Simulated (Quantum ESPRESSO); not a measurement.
# CH2 on Zr(0001), fcc start, 2x2 cell: photoemission fingerprints

Wanted: core-level shifts and unfolded surface bands for CH2 on Zr(0001), fcc start, 2x2 cell.

Program: Quantum ESPRESSO 7.5. Level of theory: DFT, PBE, plane waves, ultrasoft GBRV pseudopotentials, scalar-relativistic. Results are calculated unless marked as measured.

## Step 1: The structure

The cell holds 4 atoms: 4 Zr. Cell: a = 3.230 Å, b = 3.230 Å, c = 22.755 Å, α = 90.0°, β = 90.0°, γ = 60.0°. It derives from Zr. Vacuum lies along c.

Coordinates:

```
Zr
1.0
     3.23000    0.00000    0.00000
     1.61500    2.79726    0.00000
     0.00000    0.00000   22.75500
Zr
4
Direct
  0.00000 0.00000 0.66751
  0.66667 0.66667 0.56063
  0.00000 0.00000 0.44320
  0.66667 0.66667 0.32960
```

## Step 2: The clean face: planar potential

pp.x writes the bare plus Hartree potential and average.x takes its planar mean, whose flat part in the vacuum is the vacuum level.

pp.in

```
&inputpp
  prefix = 'pes'
  outdir = './tmp'
  filplot = 'v.dat'
  plot_num = 11
/
```

average.in

```
1
v.dat
1.0
400
3
3.779
```

Started as:

```bash
$ OMP_NUM_THREADS=1 pp.x -in pp.in > pp.out
$ OMP_NUM_THREADS=1 average.x < average.in > average.out
```

Log:

```text
Program POST-PROC v.7.5 starts

     This program is part of the open-source Quantum ESPRESSO suite
     for quantum simulation of materials; please cite
         "P. Giannozzi et al., J. Phys.:Condens. Matter 21 395502 (2009);
         "P. Giannozzi et al., J. Phys.:Condens. Matter 29 465901 (2017);
         "P. Giannozzi et al., J. Chem. Phys. 152 154105 (2020);
          URL
     in publications or presentations arising from this work. More details at

     Parallel version (MPI & OpenMP), running on       1 processor cores
     Number of MPI processes:                 1
     Threads/MPI process:                     1

     MPI processes distributed on     1 nodes
     186070 MiB available memory on the printing compute node when the environment starts

     ./tmp/pes.save/

     IMPORTANT: XC functional enforced from input :
     Exchange-correlation= PBE
                           (   1   4   3   4   0   0   0)
     Any further DFT definition will be discarded
     Please, verify this is what you really want

     G-vector sticks info
     --------------------
     sticks:   dense  smooth     PW     G-vecs:    dense   smooth      PW
     Sum         511     421    139                66367    47609    9093

     Using Slab Decomposition

     Check: negative core charge=   -0.000001

     negative rho (up, down):  2.405E-01 0.000E+00

     Adding external electric field

     Computed dipole along edir(3) :
        Dipole                0.0020 Ry au,          0.0050 Debye
        Dipole field          0.0000 Ry au,

        Potential amp.       -0.0015 Ry
        Total length         41.2807 bohr

     Calling punch_plot, plot_num =  11

     Adding external electric field

     Computed dipole along edir(3) :
        Dipole                0.0020 Ry au,          0.0050 Debye
        Dipole field          0.0000 Ry au,

        Potential amp.       -0.0015 Ry
        Total length         41.2807 bohr

     Writing data to file  v.dat
     Message from routine chdens:
     namelist plot not found or invalid, exiting

=------------------------------------------------------------------------------=
   JOB DONE.
=------------------------------------------------------------------------------=
```

The job ended after 1.5 s (1 MPI rank of Arm Neoverse V2, shared host).

Numbers from this step:

```
work function, upper face : 4.162 eV
work function, lower face : 4.182 eV
Fermi energy              : 4.254 eV
```

From the Fermi level. The planar mean, electrostatic potential by z:

| z (Å) | planar mean, electrostatic potential (eV) |
| --- | --- |
| 0.0 | 4.17 |
| 0.5 | 4.18 |
| 1.0 | 4.18 |
| 1.5 | 4.18 |
| 2.0 | 4.18 |
| 2.5 | 4.18 |
| 3.0 | 4.18 |
| 3.5 | 4.17 |
| 4.0 | 4.15 |
| 4.5 | 4.09 |
| 5.0 | 3.91 |
| 5.5 | 3.40 |
| 6.0 | 1.98 |
| 6.5 | -1.77 |
| 7.0 | -13.9 |
| 7.5 | -26.8 |
| 8.0 | -13.5 |
| 8.5 | -1.46 |
| 9.0 | -0.737 |
| 9.5 | -10.3 |
| 10.0 | -26.1 |
| 10.5 | -16.8 |
| 11.0 | -2.46 |
| 11.5 | 0.145 |
| 12.0 | -5.35 |
| 12.5 | -22.3 |
| 13.0 | -22.6 |
| 13.5 | -5.72 |
| 14.0 | -1.01 |
| 14.5 | -7.17 |
| 15.0 | -24.2 |
| 15.5 | -20.9 |
| 16.0 | -4.72 |
| 16.5 | 0.945 |
| 17.0 | 3.00 |
| 17.5 | 3.76 |
| 18.0 | 4.03 |
| 18.5 | 4.12 |
| 19.0 | 4.15 |
| 19.5 | 4.16 |
| 20.0 | 4.16 |
| 20.5 | 4.16 |
| 21.0 | 4.16 |
| 21.5 | 4.16 |
| 22.0 | 4.16 |
| 22.5 | 4.17 |

## Step 3: Projected DOS and spectra

projwfc.x splits the states by atom and shell, which the spectra need, since each shell has its own cross section.

projwfc.in

```
&projwfc
  prefix = 'pes'
  outdir = './tmp'
  filpdos = 'pes'
  ngauss = 0
  degauss = 0.00735
  DeltaE = 0.05
  Emin = -25.75
  Emax = 16.25
/
```

Started as:

```bash
$ OMP_NUM_THREADS=1 mpirun -n 8 projwfc.x -in projwfc.in > projwfc.out
```

Log:

```text
[banner, memory and clock lines left out]
Program PROJWFC v.7.5 starts

          URL

     ./tmp/pes.save/

     IMPORTANT: XC functional enforced from input :
     Exchange-correlation= PBE
                           (   1   4   3   4   0   0   0)
     Any further DFT definition will be discarded
     Please, verify this is what you really want

     Check: negative core charge=   -0.000001

     negative rho (up, down):  2.405E-01 0.000E+00

     Adding external electric field

     Computed dipole along edir(3) :
        Dipole                0.0020 Ry au,          0.0050 Debye
        Dipole field          0.0000 Ry au,

        Potential amp.       -0.0015 Ry
        Total length         41.2807 bohr

     Gaussian broadening (read from input): ngauss,degauss=   0    0.007350

     Calling projwave ....
     one sub-group per band group will be used

     linear algebra parallelized on   4 procs

  Problem Sizes
  natomwfc =           52
  nx       =           26
  nbnd     =           36
  nkstot   =          164
  npwx     =          779
  nkb      =           72

     Atomic states used for projection
     (read from pseudopotential files):

     state #   1: atom   1 (Zr ), wfc  1 (l=0 m= 1)
     state #   2: atom   1 (Zr ), wfc  2 (l=1 m= 1)
     state #   3: atom   1 (Zr ), wfc  2 (l=1 m= 2)
     state #   4: atom   1 (Zr ), wfc  2 (l=1 m= 3)
     state #   5: atom   1 (Zr ), wfc  3 (l=2 m= 1)
     state #   6: atom   1 (Zr ), wfc  3 (l=2 m= 2)
     state #   7: atom   1 (Zr ), wfc  3 (l=2 m= 3)
     state #   8: atom   1 (Zr ), wfc  3 (l=2 m= 4)
     state #   9: atom   1 (Zr ), wfc  3 (l=2 m= 5)
     state #  10: atom   1 (Zr ), wfc  4 (l=0 m= 1)
     state #  11: atom   1 (Zr ), wfc  5 (l=1 m= 1)
     state #  12: atom   1 (Zr ), wfc  5 (l=1 m= 2)
     state #  13: atom   1 (Zr ), wfc  5 (l=1 m= 3)
     state #  14: atom   2 (Zr ), wfc  1 (l=0 m= 1)
     state #  15: atom   2 (Zr ), wfc  2 (l=1 m= 1)
     state #  16: atom   2 (Zr ), wfc  2 (l=1 m= 2)
[...]
state #  45: atom   4 (Zr ), wfc  3 (l=2 m= 2)
     state #  46: atom   4 (Zr ), wfc  3 (l=2 m= 3)
     state #  47: atom   4 (Zr ), wfc  3 (l=2 m= 4)
     state #  48: atom   4 (Zr ), wfc  3 (l=2 m= 5)
     state #  49: atom   4 (Zr ), wfc  4 (l=0 m= 1)
     state #  50: atom   4 (Zr ), wfc  5 (l=1 m= 1)
     state #  51: atom   4 (Zr ), wfc  5 (l=1 m= 2)
     state #  52: atom   4 (Zr ), wfc  5 (l=1 m= 3)

 k =   0.0000000000  0.0000000000  0.0000000000
==== e(   1) =   -44.79905 eV ====
     psi = 0.889*[#  40]+0.064*[#  37]+0.014*[#  36]+0.009*[#  27]+0.008*[#  49]
          +0.007*[#  44]+0.003*[#  23]+0.002*[#  24]+0.002*[#  31]
    |psi|^2 = 1.000
==== e(   2) =   -44.72260 eV ====
     psi = 0.861*[#   1]+0.071*[#  24]+0.024*[#  14]+0.019*[#  23]+0.008*[#  10]
          +0.006*[#   5]+0.004*[#  37]+0.003*[#  36]+0.002*[#  18]+0.001*[#  27]

    |psi|^2 = 1.000
==== e(   3) =   -44.46227 eV ====
     psi = 0.784*[#  27]+0.066*[#  14]+0.051*[#  24]+0.040*[#  50]+0.013*[#  49]
          +0.009*[#  40]+0.007*[#  23]+0.007*[#  37]+0.006*[#  31]+0.005*[#  10]
          +0.005*[#  11]+0.003*[#  44]+0.002*[#   1]+0.002*[#  36]
    |psi|^2 = 1.000
==== e(   4) =   -44.36021 eV ====
     psi = 0.772*[#  14]+0.076*[#  27]+0.044*[#  11]+0.039*[#  37]+0.024*[#   1]
          +0.011*[#  10]+0.011*[#  18]+0.006*[#  36]+0.005*[#  31]+0.005*[#   5]
          +0.003*[#  50]+0.002*[#  40]
    |psi|^2 = 1.000
==== e(   5) =   -23.08904 eV ====
     psi = 0.338*[#   2]+0.280*[#  41]+0.190*[#  15]+0.151*[#  28]+0.013*[#  24]
          +0.012*[#  37]+0.007*[#  11]+0.006*[#  50]
    |psi|^2 = 1.000
==== e(   6) =   -22.99878 eV ====
     psi = 0.484*[#  41]+0.347*[#   2]+0.075*[#  15]+0.059*[#  28]+0.007*[#  50]
          +0.006*[#  11]+0.006*[#  36]+0.005*[#  23]+0.004*[#  37]+0.003*[#  24]

    |psi|^2 = 1.000
==== e(   7) =   -22.51638 eV ====
     psi = 0.468*[#  28]+0.178*[#  41]+0.162*[#  15]+0.158*[#   2]+0.010*[#  23]
          +0.006*[#  49]+0.005*[#  36]+0.005*[#  24]+0.003*[#  37]+0.002*[#  10]

    |psi|^2 = 1.000
==== e(   8) =   -22.42241 eV ====
     psi = 0.946*[#  42]+0.039*[#  51]+0.013*[#  29]
    |psi|^2 = 1.000
==== e(   9) =   -22.42241 eV ====
     psi = 0.946*[#  43]+0.039*[#  52]+0.013*[#  30]
    |psi|^2 = 1.000
==== e(  10) =   -22.36078 eV ====
     psi = 0.915*[#   3]+0.037*[#  12]+0.031*[#  16]+0.015*[#   4]
    |psi|^2 = 1.000
==== e(  11) =   -22.36078 eV ====
     psi = 0.915*[#   4]+0.037*[#  13]+0.031*[#  17]+0.015*[#   3]
    |psi|^2 = 1.000
==== e(  12) =   -22.16818 eV ====
     psi = 0.528*[#  15]+0.279*[#  28]+0.129*[#   2]+0.031*[#  41]+0.012*[#  10]
          +0.006*[#  49]+0.005*[#  37]+0.003*[#  36]+0.002*[#  50]+0.002*[#  11]
          +0.002*[#  24]
    |psi|^2 = 1.000
==== e(  13) =   -22.12864 eV ====
     psi = 0.678*[#  30]+0.186*[#  29]+0.064*[#  17]+0.028*[#  39]+0.017*[#  16]
          +0.008*[#  43]+0.008*[#  38]+0.004*[#   4]+0.002*[#  42]+0.002*[#  26]
          +0.001*[#  52]
    |psi|^2 = 1.000
==== e(  14) =   -22.12864 eV ====
     psi = 0.678*[#  29]+0.186*[#  30]+0.064*[#  16]+0.028*[#  38]+0.017*[#  17]
          +0.008*[#  42]+0.008*[#  39]+0.004*[#   3]+0.002*[#  43]+0.002*[#  25]
          +0.001*[#  51]
    |psi|^2 = 1.000
==== e(  15) =   -22.03866 eV ====
     psi = 0.839*[#  16]+0.081*[#  29]+0.039*[#  25]+0.024*[#   3]+0.006*[#  17]
          +0.006*[#  38]+0.003*[#  12]
    |psi|^2 = 1.000
==== e(  16) =   -22.03866 eV ====
     psi = 0.839*[#  17]+0.081*[#  30]+0.039*[#  26]+0.024*[#   4]+0.006*[#  16]
          +0.006*[#  39]+0.003*[#  13]
    |psi|^2 = 1.000
[...]
psi = 0.276*[#  23]+0.274*[#  36]+0.152*[#  10]+0.140*[#  49]+0.037*[#  14]
          +0.034*[#  27]+0.024*[#  50]+0.023*[#  11]+0.012*[#   1]+0.010*[#  40]
          +0.005*[#  37]+0.005*[#  24]+0.003*[#   2]+0.002*[#  41]
[...]
psi = 0.249*[#  49]+0.227*[#  10]+0.122*[#  37]+0.114*[#  24]+0.071*[#  36]
          +0.068*[#  23]+0.029*[#   1]+0.028*[#  40]+0.020*[#  44]+0.020*[#   5]
          +0.015*[#  14]+0.014*[#  27]+0.005*[#  15]+0.005*[#  28]+0.004*[#  18]
          +0.004*[#  31]+0.002*[#  50]+0.002*[#   2]+0.002*[#  41]+0.001*[#  11]

[...]
psi = 0.150*[#  49]+0.144*[#  10]+0.116*[#  24]+0.113*[#   5]+0.104*[#  37]
          +0.100*[#  44]+0.042*[#  18]+0.036*[#  31]+0.034*[#  36]+0.032*[#  11]
          +0.029*[#  50]+0.029*[#  23]+0.018*[#   1]+0.017*[#  40]+0.011*[#  27]
          +0.010*[#  14]+0.007*[#  15]+0.006*[#  28]
[...]
psi = 0.243*[#  18]+0.225*[#  31]+0.113*[#   5]+0.102*[#  44]+0.069*[#  36]
[...]
+0.006*[#  41]+0.003*[#  10]
[...]
psi = 0.929*[#   3]+0.037*[#  12]+0.033*[#  16]
[...]
+0.001*[#  24]
[...]
+0.002*[#  25]+0.002*[#  51]
[...]
+0.003*[#  12]
[...]
+0.005*[#  37]+0.003*[#   2]+0.002*[#  41]
[...]
+0.001*[#  33]
[...]
+0.002*[#  39]+0.002*[#  26]+0.001*[#  20]
[...]
+0.002*[#  13]+0.002*[#  41]
[...]
+0.003*[#  15]+0.002*[#  13]+0.001*[#  27]
[...]
+0.001*[#  13]+0.001*[#  23]
[...]
+0.001*[#  15]+0.001*[#  47]+0.001*[#  49]+0.001*[#  34]
[...]
+0.003*[#  15]+0.002*[#  44]+0.002*[#  23]
[...]
+0.001*[#  26]+0.001*[#  39]+0.001*[#  47]
[...]
+0.031*[#  35]+0.008*[#   6]+0.002*[#  12]+0.001*[#  25]
[...]
+0.002*[#  28]+0.001*[#  26]
[...]
+0.001*[#  51]
[...]
+0.001*[#  33]
[...]
+0.002*[#  51]+0.001*[#  12]
[...]
+0.002*[#   5]+0.002*[#  44]+0.002*[#  37]+0.002*[#  24]
[...]
+0.051*[#  48]+0.012*[#  22]+0.003*[#  35]
[...]
+0.003*[#  38]+0.002*[#  25]+0.001*[#  20]+0.001*[#  21]
[...]
k =   0.0000000000  0.1283000598  0.0000000000
[...]
+0.007*[#  36]+0.005*[#  44]+0.002*[#  31]
[...]
+0.002*[#   1]
[...]
+0.003*[#  30]+0.003*[#  24]+0.002*[#  39]+0.001*[#  26]
[...]
+0.001*[#  23]
[...]
psi = 0.947*[#  42]+0.036*[#  51]+0.016*[#  29]
[...]
psi = 0.926*[#   3]+0.038*[#  16]+0.034*[#  12]
[...]
+0.003*[#  50]+0.001*[#  10]+0.001*[#  26]+0.001*[#  31]
[...]
+0.001*[#  31]+0.001*[#  49]
[...]
+0.002*[#  25]+0.002*[#  51]
[...]
+0.003*[#  12]
[...]
+0.001*[#   7]+0.001*[#  46]
[...]
+0.001*[#   1]+0.001*[#  40]
[...]
+0.001*[#  41]+0.001*[#  28]
[...]
+0.001*[#  51]
[...]
+0.002*[#  12]+0.002*[#  25]
[...]
k =   0.0000000000  0.1924500897  0.0000000000
[...]
psi = 0.946*[#  42]+0.032*[#  51]+0.019*[#  29]+0.001*[#  48]
[...]
psi = 0.922*[#   3]+0.044*[#  16]+0.030*[#  12]+0.001*[#   9]
[...]
k =   0.0000000000  0.2566001197  0.0000000000
[...]
psi = 0.946*[#  42]+0.028*[#  51]+0.023*[#  29]+0.002*[#  48]
[...]
psi = 0.917*[#   3]+0.052*[#  16]+0.026*[#  12]+0.002*[#   9]
[...]
k =   0.0000000000  0.3207501496  0.0000000000
[...]
psi = 0.946*[#  42]+0.027*[#  29]+0.023*[#  51]+0.002*[#  48]
[...]
psi = 0.913*[#   3]+0.060*[#  16]+0.021*[#  12]+0.002*[#   9]
[...]
k =   0.0000000000  0.3849001795  0.0000000000
[...]
psi = 0.946*[#  42]+0.031*[#  29]+0.019*[#  51]+0.001*[#  48]
[...]
k =   0.0000000000  0.4490502094  0.0000000000
[...]
psi = 0.946*[#  42]+0.034*[#  29]+0.016*[#  51]
[...]
+0.002*[#  44]+0.002*[#  14]+0.001*[#  33]+0.001*[#  43]
[...]
+0.001*[#  30]+0.001*[#  27]
[...]
+0.002*[#  51]+0.002*[#  12]
[...]
+0.004*[#  25]+0.003*[#   6]
[...]
psi = 0.536*[#  35]+0.234*[#  22]+0.059*[#  45]+0.050*[#   
[... cut ...]
000
[...]
+0.002*[#  52]+0.002*[#  14]+0.002*[#  28]+0.001*[#  41]
[...]
+0.002*[#  29]
[...]
+0.002*[#  50]
[...]
+0.001*[#  40]+0.001*[#  14]+0.001*[#  46]
[...]
+0.001*[#  29]
[...]
+0.001*[#  40]+0.001*[#  28]
[...]
+0.002*[#  10]+0.002*[#  15]+0.001*[#  28]+0.001*[#  29]
[...]
+0.001*[#   8]+0.001*[#  22]+0.001*[#  52]
[...]
+0.001*[#  37]+0.001*[#  49]
[...]
+0.001*[#  36]+0.001*[#  23]+0.001*[#  24]+0.001*[#  39]
[...]
+0.001*[#  23]
[...]
k =  -0.5000000000  0.6094252842  0.0000000000
[...]
+0.003*[#  47]+0.002*[#  32]+0.001*[#  44]
[...]
+0.002*[#  40]+0.002*[#  19]
[...]
+0.002*[#  21]+0.002*[#  32]+0.001*[#  36]
[...]
+0.002*[#  17]+0.001*[#  36]+0.001*[#  44]
[...]
+0.002*[#  19]+0.001*[#  17]
[...]
+0.001*[#  18]+0.001*[#  22]+0.001*[#  32]+0.001*[#  35]
[...]
+0.001*[#  36]+0.001*[#  15]+0.001*[#  19]+0.001*[#  22]
[...]
+0.002*[#  25]+0.002*[#  38]+0.001*[#  50]
[...]
+0.001*[#  32]
[...]
+0.001*[#  32]+0.001*[#  18]+0.001*[#  23]+0.001*[#  48]
    |psi|^2 = 1.000
==== e(  12) =   -22.51959 eV ====
     psi = 0.340*[#  16]+0.178*[#   2]+0.163*[#  28]+0.125*[#   4]+0.041*[#  29]
[...]
+0.001*[#  21]+0.001*[#  31]+0.001*[#  50]
    |psi|^2 = 1.000
==== e(  13) =   -22.44284 eV ====
     psi = 0.476*[#  30]+0.128*[#  28]+0.122*[#  17]+0.073*[#  15]+0.066*[#  16]
[...]
+0.001*[#  37]
    |psi|^2 = 1.000
==== e(  14) =   -22.35093 eV ====
     psi = 0.346*[#  30]+0.253*[#  28]+0.159*[#  17]+0.116*[#  16]+0.027*[#  41]
[...]
+0.002*[#  26]+0.001*[#  29]+0.001*[#  50]+0.001*[#  52]
    |psi|^2 = 1.000
==== e(  15) =   -22.26461 eV ====
     psi = 0.577*[#  17]+0.179*[#  28]+0.071*[#   2]+0.063*[#  16]+0.022*[#  15]
[...]
+0.001*[#   3]+0.001*[#  10]
    |psi|^2 = 1.000
==== e(  16) =   -22.22341 eV ====
     psi = 0.654*[#  15]+0.108*[#  28]+0.061*[#  30]+0.046*[#   3]+0.033*[#   4]
[...]
+0.002*[#  43]+0.001*[#  11]+0.001*[#  38]
    |psi|^2 = 1.000
==== e(  17) =     2.18487 eV ====
     psi = 0.095*[#   6]+0.086*[#  25]+0.085*[#  19]+0.084*[#  38]+0.069*[#  32]
[...]
+0.001*[#  33]
    |psi|^2 = 0.999
==== e(  18) =     2.26767 eV ====
     psi = 0.250*[#  19]+0.155*[#  32]+0.068*[#   6]+0.048*[#   9]+0.039*[#  12]
[...]
+0.020*[#  23]+0.020*[#  10]+0.020*[#  48]+0.019*[#  31]+0.019*[#  51]
          +0.017*[#  20]+0.017*[#  22]+0.016*[#  36]+0.015*[#  33]+0.012*[#  21]
          +0.013*[#  47]+0.012*[#   7]+0.011*[#  35]+0.011*[#  24]+0.010*[#  49]
          +0.009*[#  34]+0.007*[#  37]+0.007*[#  11]+0.005*[#   5]+0.004*[#   1]
          +0.004*[#  14]+0.004*[#  46]+0.004*[#  50]+0.004*[#   3]+0.004*[#  44]
          +0.003*[#  13]+0.003*[#  26]+0.003*[#  27]+0.003*[#  16]+0.002*[#  39]
          +0.002*[#  40]+0.002*[#  29]+0.001*[#  42]+0.001*[#  52]+0.001*[#   2]
          +0.001*[#  15]
    |psi|^2 = 0.999
==== e(  19) =     2.44216 eV ====
     psi = 0.210*[#  32]+0.140*[#  45]+0.098*[#  19]+0.074*[#   6]+0.055*[#  51]
          +0.038*[#  38]+0.030*[#  47]+0.028*[#  20]+0.024*[#  49]+0.022*[#   9]
          +0.022*[#  12]+0.021*[#  33]+0.021*[#  25]+0.021*[#  48]+0.017
```

The job ended after 3.2 s (8 MPI ranks).

Numbers from this step:

```
zero of energy                                 : Fermi level
share of occupied states in no projected shell : 0.0011 of the occupied states in the window
DOS at the Fermi level                         : 7.381 states/eV/cell
```

Recipe: projected DOS times atomic cross section and asymmetry factor (unpolarised light, 54.7° from the beam), occupied states only, Fermi edge at 77 K, a Lorentzian width of 0.2 eV growing by 0.08 eV per eV of binding energy, and a resolution of 0.6 eV. Each atom is damped by exp[−depth/(λ cos θ)], θ = 0° from the normal, λ from the universal curve. Curves are cut 10 eV under the photon energy, above any shell that the free atom's threshold puts out of reach, or at the lower edge of the window: 11.2 eV at 21.2 eV, 29.2 eV at 60 eV, 29.2 eV at 100 eV, 29.2 eV at 1486.7 eV and 29.2 eV at 8047.8 eV. Matrix elements of the solid and inelastic losses aren't modelled, nor non-dipole terms, which matter above 3 keV.

How the area divides among the shells (%):

| shell | 21.2 eV | 60 eV | 100 eV | 1486.7 eV | 8047.8 eV |
| --- | --- | --- | --- | --- | --- |
| Zr 5s | 0.1 | 1.0 | 1.7 | 0.7 | 1.9 |
| Zr 4p | 0.0 | 80.9 | 78.5 | 87.1 | 95.2 |
| Zr 4d | 99.4 | 17.7 | 19.1 | 11.6 | 2.3 |

Cross sections used, in Mb an electron:

| shell | 21.2 eV | 60 eV | 100 eV | 1486.7 eV | 8047.8 eV |
| --- | --- | --- | --- | --- | --- |
| Zr 5s | 0.033 | 0.028 | 0.016 | 2.2e-4 | 7.7e-6 |
| Zr 4p | - | 0.21 | 0.067 | 0.0024 | 3.5e-5 |
| Zr 4d | 5.5 | 0.081 | 0.029 | 5.6e-4 | 1.5e-6 |

At the Fermi level the DOS is 7.38 states/eV a cell, and on the broadened curves Zr 4d holds 78 % of the total there.

[end of part 1 of 8]

[Logs are printed without paths, hosts, clocks, repeated set-up lines and the standing remarks that a program may print on its own settings, such as how far it seeks lower states.]

[Hosts, paths, dates, database ids (printed as entryN), source tags and the programs' standing remarks are cut or masked in the printed files.]

[Maps of the electrostatic potential energy from the unnamed code leave out the sawtooth potential of an applied field or a dipole correction, so their vacuum need not be flat; work functions include it.]
